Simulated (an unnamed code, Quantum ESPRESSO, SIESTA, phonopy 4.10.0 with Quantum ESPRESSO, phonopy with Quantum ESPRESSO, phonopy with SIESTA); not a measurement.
# Ba3Cd (Pm-3m): frozen phonons in the unit cell

Is this structure of Ba3Cd (Pm-3m) stable at the zone centre, and do the programs agree?

Main program and level: Quantum ESPRESSO 7.5; DFT PBEsol, plane waves, GBRV ultrasoft pseudopotentials (first level).

The structure was built from a prototype and need not be the compound's stable phase.

### 1. Starting point

Symmetry: Pm-3m, No. 221, cubic system. Conventional cell: a = 5.873 Å, b = 5.873 Å, c = 5.873 Å, α = 90.00°, β = 90.00°, γ = 90.00°. Nearest to Cd lie 12 Ba at 4.15 Å. Ba has 8 Ba at 4.15 Å and 4 Cd at 4.15 Å nearest. Farther neighbours are not listed.

Coordinates:

```cif
data_structure
_symmetry_space_group_name_H-M 'P 1'
_symmetry_Int_Tables_number 1
_cell_length_a 5.8729
_cell_length_b 5.8729
_cell_length_c 5.8729
_cell_angle_alpha 90.000
_cell_angle_beta 90.000
_cell_angle_gamma 90.000
_cell_volume 202.56
loop_
_atom_site_label
_atom_site_type_symbol
_atom_site_fract_x
_atom_site_fract_y
_atom_site_fract_z
_atom_site_occupancy
Cd1 Cd 0.00000 0.00000 0.00000 1
Ba2 Ba 0.00000 0.50000 0.50000 1
Ba3 Ba 0.50000 0.00000 0.50000 1
Ba4 Ba 0.50000 0.50000 0.00000 1
```

### 2. A probe with smearing

A cheap run with smearing and empty bands tells whether the crystal has a gap, which sets the smearing width and the k meshes later on.

This step: DFT PBEsol, scalar-relativistic, plane waves, PAW; PAW set soft_1 (unnamed code).

File input.yaml:

```yaml
crystal:
  lattice:
    - [5.87288138, 0.0, 0.0]
    - [0.0, 5.87288138, 0.0]
    - [0.0, 0.0, 5.87288138]
  atoms:
    - { symbol: Cd, position: [0.0, 0.0, 0.0] }
    - { symbol: Ba, position: [0.0, 0.5, 0.5] }
    - { symbol: Ba, position: [0.5, 0.0, 0.5] }
    - { symbol: Ba, position: [0.5, 0.5, 0.0] }
kpoints:
  mp_grid: { grid: [4, 4, 4] }
hamiltonian:
  xc: pbesol
  pseudopotentials: { kind: paw, paw: { folder: soft_1 }, xc_functional: pbe }
scf:
  occupations: { method: gaussian, width: 0.1 }
output:
  forces: true
  stress: true
  eigenvalues: true
```

Launch:

```console
dft run input.yaml --threads 4 --pin off --max-ram 9216MiB --backend cpu --events-out ev --progress --plain --runs-dir out
```

Numbers of over 12 decimals in the logs are rounded to 6 here.

Log:

```text
Engine: dft, aarch64-unknown-linux-gnu
Pseudopotentials: kind: paw
Pseudopotential: Cd, paw, valence charge 20, recommended cutoff 420 eV (normal), soft_1/Cd.paw
Pseudopotential: Ba, paw, valence charge 10, recommended cutoff 420 eV (normal), soft_1/Ba.paw
Functional definition: PBEsol
  exchange = pbesol_x
  correlation = pbesol_c
Crystal: 4 atoms, lattice volume = 202.560 Å³
Basis set: ecut = 420 eV, 3911 PW (Γ), exchange–correlation on 80×80×80 points (8 copies of the dense FFT grid, shifted against one another)
Bands: 30, of which v1, the nominal top of the filled ones, is band 25 counted from 1 (24 counted from 0)
Symmetry: 48 space group operations
Space group: Pm-3m (ITA 221), of the structure as read, at distance tolerance 5.9e-5 Å
k-points: 10 of 64
Non-local potential: Cd, projectors of the file, l = 0: 3, l = 1: 2, l = 2: 2, l = 3: 1
[...]
Σ components = -25772.402159   (vs F -25772.402159, Δ=0.00e0)
--- Forces (eV/Å), atoms counted from 1 ---
  atom   1  Cd    -0.00000000    -0.00000000    -0.00000000
  atom   2  Ba     0.00000000    -0.00000000    -0.00000000
  atom   3  Ba     0.00000000    -0.00000000    -0.00000000
  atom   4  Ba     0.00000000    -0.00000000     0.00000000
  max |Σ_I F_I| component: 2.87e-29 eV/Å
--- Stress (GPa, compression-positive) ---
       -1.564371      -0.000000       0.000000
        0.000000      -1.564371       0.000000
        0.000000       0.000000      -1.564371
  P = ⅓ Tr σ = -1.5644 GPa (-15.644 kbar)
--- Band table (eV; the first three rows and the last of 10) ---
  k-point 0: bands = [... 21 lower, 2.8149, 5.1998, 6.7869, 6.7869, 7.0102, 7.0102, 7.0102, 8.2712, ... 1 higher]
  k-point 1: bands = [... 21 lower, 3.1260, 5.4186, 6.2757, 7.0413, 7.0413, 7.1278, 7.1992, 8.1287, ... 1 higher]
  k-point 2: bands = [... 21 lower, 3.5971, 5.0831, 6.3570, 7.0072, 7.0072, 7.2795, 7.8942, 8.4240, ... 1 higher]
  k-point 9: bands = [... 21 lower, 3.5466, 6.3081, 6.3081, 6.3081, 7.3778, 7.3778, 7.3778, 8.5693, ... 1 higher]
[key lines of the parts left out:]
SCF converged after 9 iterations
Free energy (F): -25772.402159 eV
Fermi energy:    6.863854 eV
```

Elapsed: 1.7 s, on 4 threads of Arm Neoverse V2, shared host; peak memory 0.49 GiB.

Worked out from the results:

```
pressure          : -1.564 GPa
volume per atom   : 50.64 Å³
gap on the k-mesh : 0 eV
```

No gap opens on this mesh, so smearing is kept; the start stands at -1.6 GPa.

### 3. Relaxing the cell, Quantum ESPRESSO PBEsol

A level has its own equilibrium cell, which is sought here; levels that aren't relaxed below take the first one's cell. Plane waves with GBRV ultrasoft potentials: the basis doesn't move with the atoms and converges with the cutoff.

This step: DFT PBEsol, plane waves, GBRV ultrasoft pseudopotentials (Quantum ESPRESSO 7.5).

File relax.py:

```python
import os
import numpy as np
from ase.io import read, write
from ase.calculators.espresso import Espresso, EspressoProfile
from ase.constraints import FixSymmetry
from ase.optimize import BFGS
from ase.filters import FrechetCellFilter

def calculator(label):
    return Espresso(profile=EspressoProfile(command='mpirun -n 4 pw.x -nk 4', pseudo_dir=os.path.abspath('pseudo')), directory=label,
                    pseudopotentials={'Cd': 'Cd.upf', 'Ba': 'Ba.upf'}, kpts=(8, 8, 8),
                    input_data=dict(ecutwfc=54.0, ecutrho=324.0, occupations='smearing', smearing='fd', degauss=0.00735, conv_thr=1e-10,
                                    mixing_beta=0.7, electron_maxstep=200, tprnfor=True, tstress=True, disk_io='none'))

atoms = read('POSCAR')
atoms.set_constraint(FixSymmetry(atoms, symprec=1e-3))
atoms.calc = calculator('relax')
opt = BFGS(FrechetCellFilter(atoms), trajectory='relax.traj')
if not opt.run(fmax=0.002, steps=80):
    raise RuntimeError('relaxation not converged')
print('cell', atoms.cell.cellpar().round(4), 'volume per atom', round(atoms.get_volume() / len(atoms), 4))
```

File POSCAR:

```
Cd Ba
 1.0000000000000000
     5.8728813799999999    0.0000000000000000    0.0000000000000000
     0.0000000000000000    5.8728813799999999    0.0000000000000000
     0.0000000000000000    0.0000000000000000    5.8728813799999999
 Cd  Ba 
   1   3
Direct
  0.0000000000000000  0.0000000000000000  0.0000000000000000
  0.0000000000000000  0.5000000000000000  0.5000000000000000
  0.5000000000000000  0.0000000000000000  0.5000000000000000
  0.5000000000000000  0.5000000000000000  0.0000000000000000
```

Launch:

```console
python relax.py
```

Log:

```text
[clock times left out]
Step          Energy          fmax
BFGS:    0    -4421.982552        0.536930
BFGS:    1    -4421.993416        0.522154
BFGS:    2    -4422.142166        0.060560
BFGS:    3    -4422.139563        0.013070
BFGS:    4    -4422.140475        0.000352
cell [ 5.5458  5.5458  5.5458 90.     90.     90.    ] volume per atom 42.6404
```

The steps of the relaxation:

```csv
step,energy less that of the first step (eV),volume (Å³)
1,0.0000,202.56
2,-0.0109,201.40
3,-0.1596,173.34
4,-0.1570,169.97
5,-0.1579,170.56
```

```csv
"conventional cell, symmetrised",before,after,change
a (Å),5.873,5.546,-5.6 %
b (Å),5.873,5.546,-5.6 %
c (Å),5.873,5.546,-5.6 %
volume (Å³/atom),50.64,42.64,-15.8 %
```

The relaxed structure:

```cif
data_structure
_symmetry_space_group_name_H-M 'P 1'
_symmetry_Int_Tables_number 1
_cell_length_a 5.5458
_cell_length_b 5.5458
_cell_length_c 5.5458
_cell_angle_alpha 90.000
_cell_angle_beta 90.000
_cell_angle_gamma 90.000
_cell_volume 170.56
loop_
_atom_site_label
_atom_site_type_symbol
_atom_site_fract_x
_atom_site_fract_y
_atom_site_fract_z
_atom_site_occupancy
Cd1 Cd 0.00000 0.00000 0.00000 1
Ba2 Ba 0.00000 0.50000 0.50000 1
Ba3 Ba 0.50000 0.00000 0.50000 1
Ba4 Ba 0.50000 0.50000 0.00000 1
```

Worked out from the results:

```
volume per atom : 42.64 Å³
```

The cutoff is raised for this step, since the stress converges more slowly than the forces and a low one would shrink the cell.

### 4. Forces on displaced atoms, Quantum ESPRESSO PBEsol (own cell)

At the zone centre all cells move alike, so single atoms of the unit cell are moved, by 0.03 Å along the few directions that symmetry leaves unlike.

File forces.py:

```python
import os
import numpy as np
from ase.io import read, write
from ase.calculators.espresso import Espresso, EspressoProfile
from glob import glob

def calculator(label):
    return Espresso(profile=EspressoProfile(command='mpirun -n 4 pw.x -nk 4', pseudo_dir=os.path.abspath('pseudo')), directory=label,
                    pseudopotentials={'Cd': 'Cd.upf', 'Ba': 'Ba.upf'}, kpts=(8, 8, 8),
                    input_data=dict(ecutwfc=40.0, ecutrho=240.0, occupations='smearing', smearing='fd', degauss=0.00735, conv_thr=1e-10,
                                    mixing_beta=0.7, electron_maxstep=200, tprnfor=True, tstress=False, disk_io='none'))

forces = []
for name in sorted(glob('POSCAR-*')):
    atoms = read(name, format='vasp')
    atoms.calc = calculator(name.replace('POSCAR', 'disp'))
    forces.append(atoms.get_forces())
    print(name, 'energy', round(atoms.get_potential_energy(), 6), 'eV  largest force', round(float(abs(forces[-1]).max()), 5), 'eV/A', flush=True)
np.save('forces.npy', np.array(forces))
```

File POSCAR:

```
Cd Ba
 1.0000000000000000
     5.5457527000000013    0.0000000000000000    0.0000000000000000
     0.0000000000000000    5.5457527000000013    0.0000000000000000
     0.0000000000000000    0.0000000000000000    5.5457527000000013
 Cd  Ba 
   1   3
Direct
  0.0000000000000000  0.0000000000000000  0.0000000000000000
  0.0000000000000000  0.4999999999999999  0.4999999999999999
  0.4999999999999999  0.0000000000000000  0.4999999999999999
  0.4999999999999999  0.4999999999999999  0.0000000000000000
```

File displace.py:

```python
import phonopy
from phonopy.interface.calculator import read_crystal_structure, write_supercells_with_displacements

cell, info = read_crystal_structure('POSCAR', interface_mode='vasp')
ph = phonopy.Phonopy(cell, supercell_matrix=[1, 1, 1], primitive_matrix='P')
ph.generate_displacements(distance=0.03)
write_supercells_with_displacements('vasp', ph.supercell, ph.supercells_with_displacements)
ph.save('phonopy_disp.yaml')
print(len(ph.supercells_with_displacements), 'displaced supercells of', len(ph.supercell), 'atoms')
```

Launch:

```console
python displace.py
python forces.py
```

Log:

```text
POSCAR-001 energy -4422.09866 eV  largest force 0.01844 eV/A
POSCAR-002 energy -4422.098221 eV  largest force 0.05344 eV/A
```

The largest force components lie between 0.018 and 0.053 eV/Å. The forces are taken at 40 Ry, well under the cutoff of the relaxation, so they carry a larger basis error.

### 5. From forces to phonons, Quantum ESPRESSO PBEsol (own cell)

Forces over shifts give the constants, symmetry fills in the rest, and the drift of the forces is removed so that the acoustic modes vanish at Γ.

File phonons.py:

```python
import numpy as np
import phonopy

ph = phonopy.load('phonopy_disp.yaml', produce_fc=False, is_nac=False)
f = np.load('forces.npy')
ph.forces = f - f.mean(axis=1, keepdims=True)
ph.produce_force_constants()
ph.symmetrize_force_constants()
ph.run_qpoints([[0, 0, 0]])
print('THz', np.round(ph.qpoints.frequencies[0], 3))
ph.set_irreps([0, 0, 0], degeneracy_tolerance=0.05)
ph.show_irreps()
```

Launch:

```console
python phonons.py
```

Log:

```text
THz [-0.     0.     0.     0.165  0.165  0.165  1.296  1.296  1.296  2.528
  2.528  2.528]

-------------------------------
  Irreducible representations
-------------------------------
q-point: [0. 0. 0.]
Point group: m-3m
Point group at q-point: m-3m

Original rotation matrices:

     1         2         3         4         5         6
 --------  --------  --------  --------  --------  --------
  1  0  0  -1  0  0   0 -1  0   0  1  0  -1  0  0   1  0  0
  0  1  0   0 -1  0   1  0  0  -1  0  0   0 -1  0   0  1  0
  0  0  1   0  0 -1   0  0  1   0  0 -1   0  0  1   0  0 -1

     7         8         9        10        11        12
 --------  --------  --------  --------  --------  --------
  0  1  0   0 -1  0   1  0  0  -1  0  0   0 -1  0   0  1  0
 -1  0  0   1  0  0   0 -1  0   0  1  0  -1  0  0   1  0  0
  0  0  1   0  0 -1   0  0 -1   0  0  1   0  0 -1   0  0  1

    13        14        15        16        17        18
 --------  --------  --------  --------  --------  --------
 -1  0  0   1  0  0   0  1  0   0 -1  0   0  0  1   0  0 -1
  0  1  0   0 -1  0   1  0  0  -1  0  0   1  0  0  -1  0  0
  0  0 -1   0  0  1   0  0 -1   0  0  1   0  1  0   0 -1  0

    19        20        21        22        23        24
 --------  --------  --------  --------  --------  --------
  0  0  1   0  0 -1   0  0  1   0  0 -1   0  0  1   0  0 -1
  0 -1  0   0  1  0  -1  0  0   1  0  0   0  1  0   0 -1  0
  1  0  0  -1  0  0   0 -1  0   0  1  0  -1  0  0   1  0  0

    25        26        27        28        29        30
 --------  --------  --------  --------  --------  --------
  0  0 -1   0  0  1   0  0 -1   0  0  1   0  0 -1   0  0  1
  1  0  0  -1  0  0   0 -1  0   0  1  0  -1  0  0   1  0  0
  0 -1  0   0  1  0  -1  0  0   1  0  0   0  1  0   0 -1  0

    31        32        33        34        35        36
 --------  --------  --------  --------  --------  --------
  0  0 -1   0  0  1   0  1  0   0 -1  0   1  0  0  -1  0  0
[...]
37        38        39        40        41        42
 --------  --------  --------  --------  --------  --------
[...]
43        44        45        46        47        48
 --------  --------  --------  --------  --------  --------
[...]
Transformation matrix:

 1.000  0.000  0.000
 0.000  1.000  0.000
 0.000  0.000  1.000

Rotation matrices after transformation matrix:

     E         i        C4        S4       C4^2       sgh
 --------  --------  --------  --------  --------  --------
[...]
C4        S4       C4^2       sgh       C2        sgd
 --------  --------  --------  --------  --------  --------
[...]
C4^2       sgh       C2        sgd       C3        S6
 --------  --------  --------  --------  --------  --------
[...]
C2        sgd       C3        S6        C4        S4
 --------  --------  --------  --------  --------  --------
[...]
C3        S6        C2        sgd       C3        S6
 --------  --------  --------  --------  --------  --------
[...]
C4        S4        C3        S6        C4        S4
 --------  --------  --------  --------  --------  --------
[...]
0  1  0   0 -1  0   0  0  1   0  0 -1   0  0  1   0  0 -1
  1  0  0  -1  0  0   1  0  0  -1  0  0   0 -1  0   0  1  0

    C3        S6        C2        sgd       C3        S6
 --------  --------  --------  --------  --------  --------
  0 -1  0   0  1  0  -1  0  0   1  0  0   0 -1  0   0  1  0
  0  0  1   0  0 -1   0  0  1   0  0 -1   0  0 -1   0  0  1
 -1  0  0   1  0  0   0  1  0   0 -1  0   1  0  0  -1  0  0

    C2        sgd       C3        S6        C4        S4
 --------  --------  --------  --------  --------  --------
 -1  0  0   1  0  0   0  1  0   0 -1  0   1  0  0  -1  0  0
  0  0 -1   0  0  1   0  0 -1   0  0  1   0  0 -1   0  0  1
  0 -1  0   0  1  0  -1  0  0   1  0  0   0  1  0   0 -1  0

Character table:

  1 (  -0.000): T1u
    ( 3,   0.0) ( 3, 180.0) ( 1,   0.0) ( 1, 180.0) ( 1, 180.0) ( 1,   0.0)
    ( 1,   0.0) ( 1, 180.0) ( 1, 180.0) ( 1,   0.0) ( 1, 180.0) ( 1,   0.0)
    ( 1, 180.0) ( 1,   0.0) ( 1, 180.0) ( 1,   0.0) ( 0,   0.0) ( 0,   0.0)
    ( 1, 180.0) ( 1,   0.0) ( 0,   0.0) ( 0,   0.0) ( 1,   0.0) ( 1, 180.0)
    ( 0,   0.0) ( 0,   0.0) ( 1, 180.0) ( 1,   0.0) ( 0,   0.0) ( 0,   0.0)
    ( 1,   0.0) ( 1, 180.0) ( 0,   0.0) ( 0,   0.0) ( 1,   0.0) ( 1, 180.0)
    ( 0,   0.0) ( 0,   0.0) ( 1, 180.0) ( 1,   0.0) ( 0,   0.0) ( 0,   0.0)
    ( 1, 180.0) ( 1,   0.0) ( 0,   0.0) ( 0,   0.0) ( 1,   0.0) ( 1, 180.0)

  4 (   0.165): T2u
    ( 3,   0.0) ( 3, 180.0) ( 1, 180.0) ( 1,   0.0) ( 1, 180.0) ( 1,   0.0)
    ( 1, 180.0) ( 1,   0.0) ( 1, 180.0) ( 1,   0.0) ( 1,   0.0) ( 1, 180.0)
    ( 1, 180.0) ( 1,   0.0) ( 1,   0.0) ( 1, 180.0) ( 0,   0.0) ( 0,   0.0)
    ( 1,   0.0) ( 1, 180.0) ( 0,   0.0) ( 0,   0.0) ( 1, 180.0) ( 1,   0.0)
    ( 0,   0.0) ( 0,   0.0) ( 1,   0.0) ( 1, 180.0) ( 0,   0.0) ( 0,   0.0)
    ( 1, 180.0) ( 1,   0.0) ( 0,   0.0) ( 0,   0.0) ( 1, 180.0) ( 1,   0.0)
    ( 0,   0.0) ( 0,   0.0) ( 1,   0.0) ( 1, 180.0) ( 0,   0.0) ( 0,   0.0)
    ( 1,   0.0) ( 1, 180.0) ( 0,   0.0) ( 0,   0.0) ( 1, 180.0) ( 1,   0.0)

  7 (   1.296): T1u
[...]
10 (   2.528): T1u
    ( 3,   0.0) ( 3, 180.0) ( 1,   0.0) ( 1, 180.0) ( 1, 180.0) ( 1,   0.0)
    ( 1,   0.0) ( 1, 180.0) ( 1, 180.0) ( 1,   0.0) ( 1, 180.0) ( 1,   0.0)
    ( 1, 180.0) ( 1,   0.0) ( 1, 180.0) ( 1,   0.0) ( 0,   0.0) ( 0,   0.0)
    ( 1, 180.0) ( 1,   0.0) ( 0,   0.0) ( 0,   0.0) ( 1,   0.0) ( 1, 180.0)
    ( 0,   0.0) ( 0,   0.0) ( 1, 180.0) ( 1,   0.0) ( 0,   0.0) ( 0,   0.0)
    ( 1,   0.0) ( 1, 180.0) ( 0,   0.0) ( 0,   0.0) ( 1,   0.0) ( 1, 180.0)
    ( 0,   0.0) ( 0,   0.0) ( 1, 180.0) ( 1,   0.0) ( 0,   0.0) ( 0,   0.0)
    ( 1, 180.0) ( 1,   0.0) ( 0,   0.0) ( 0,   0.0) ( 1,   0.0) ( 1, 180.0)
```

Numbers from this step:

```yaml
highest_optical_zone_centre_mode_no_lo_to_term: 84.33 cm⁻¹
lowest_optical_zone_centre_mode: 5.51 cm⁻¹
```

No LO-TO term; unit eigenvectors of the mass-weighted matrix. The modes at Γ (shares of kinetic energy by element, %):

```csv
mode,frequency (cm⁻¹),symmetry,Cd %,Ba %
1,0.0,T1u,21,79
2,0.0,T1u,21,79
3,0.0,T1u,21,79
4,5.5,T2u,0,100
5,5.5,T2u,0,100
6,5.5,T2u,0,100
7,43.2,T1u,78,22
8,43.2,T1u,78,22
9,43.2,T1u,78,22
10,84.3,T1u,0,100
11,84.3,T1u,0,100
12,84.3,T1u,0,100
```

Displacements in mode 8 (43.2 cm⁻¹), the largest set to 1:
```
Cd1  0.00  1.00 -0.02
Ba2  0.00 -0.30  0.01
Ba3  0.00 -0.23  0.01
Ba4  0.00 -0.30  0.00
```

Displacements in mode 10 (84.3 cm⁻¹), the largest set to 1:
```
Cd1  0.00 -0.06 -0.02
Ba2  0.00 -0.47 -0.12
Ba3  0.00  1.00 -0.12
Ba4  0.00 -0.47  0.25
```

The lowest optical mode at Γ lies at 6 cm⁻¹.

### 6. Forces on displaced atoms, SIESTA PBEsol DZP

Strictly confined atomic orbitals (DZP) keep the basis small; forces then carry an error of the basis and a ripple from the real-space grid.

This step: DFT PBEsol, numerical atomic orbitals (DZP), PseudoDojo norm-conserving pseudopotentials converted to PSML (SIESTA 5.4.2).

File forces.py:

```python
import os
import numpy as np
from ase.io import read, write
from ase.units import Rydberg
from ase.calculators.siesta import Siesta
from ase.calculators.siesta.parameters import Species
from glob import glob

def calculator(label):
    return Siesta(label='siesta', directory=label, command='mpirun -n 4 siesta < PREFIX.fdf > PREFIX.out', xc='PBEsol', basis_set='DZP',
                  energy_shift=0.005 * Rydberg, mesh_cutoff=800 * Rydberg, spin='non-polarized', pseudo_path=os.path.abspath('pseudo'), symlink_pseudos=True,
                  species=[Species(symbol=e, basis_set='DZP', pseudopotential=e + '.psml') for e in ['Cd', 'Ba']],
                  fdf_arguments={'kgrid.MonkhorstPack': ['8 0 0 0.0', '0 8 0 0.0', '0 0 8 0.0'], 'SCF.DM.Tolerance': 1e-6, 'MaxSCFIterations': 200, 'SCF.MustConverge': True,
                                 'ElectronicTemperature': '0.1 eV', 'SCF.Mixer.Weight': 0.2, 'SCF.Mixer.History': 8, 'Diag.ParallelOverK': True,
                                 'Grid.CellSampling': ['0.5 0.5 0.0', '0.5 0.0 0.5', '0.0 0.5 0.5']})

forces = []
for name in sorted(glob('POSCAR-*')):
    atoms = read(name, format='vasp')
    atoms.calc = calculator(name.replace('POSCAR', 'disp'))
    forces.append(atoms.get_forces())
    print(name, 'energy', round(atoms.get_potential_energy(), 6), 'eV  largest force', round(float(abs(forces[-1]).max()), 5), 'eV/A', flush=True)
np.save('forces.npy', np.array(forces))
```

POSCAR is that of step 4.

displace.py is that of step 4.

Launch:

```console
python displace.py
python forces.py
```

Log:

```text
POSCAR-001 energy -7051.952218 eV  largest force 0.03838 eV/A
POSCAR-002 energy -7051.950444 eV  largest force 0.15799 eV/A
```

Hardware: 4 MPI ranks.

Worked out from the results:

```
net force left over, by displaced cell : 1.40e-4, 1.00e-4 eV/Å
```

The largest force components lie between 0.038 and 0.16 eV/Å.

(Part 1 of 2 ends here.)

[Host names and launcher messages were left out of these logs when they were recorded.]

[Logs are printed without paths, hosts, clocks, repeated set-up lines and the standing remarks that a program may print on its own settings, such as how far it seeks lower states.]

[Hosts, paths, dates, database ids (printed as entryN), source tags and the programs' standing remarks are cut or masked in the printed files.]
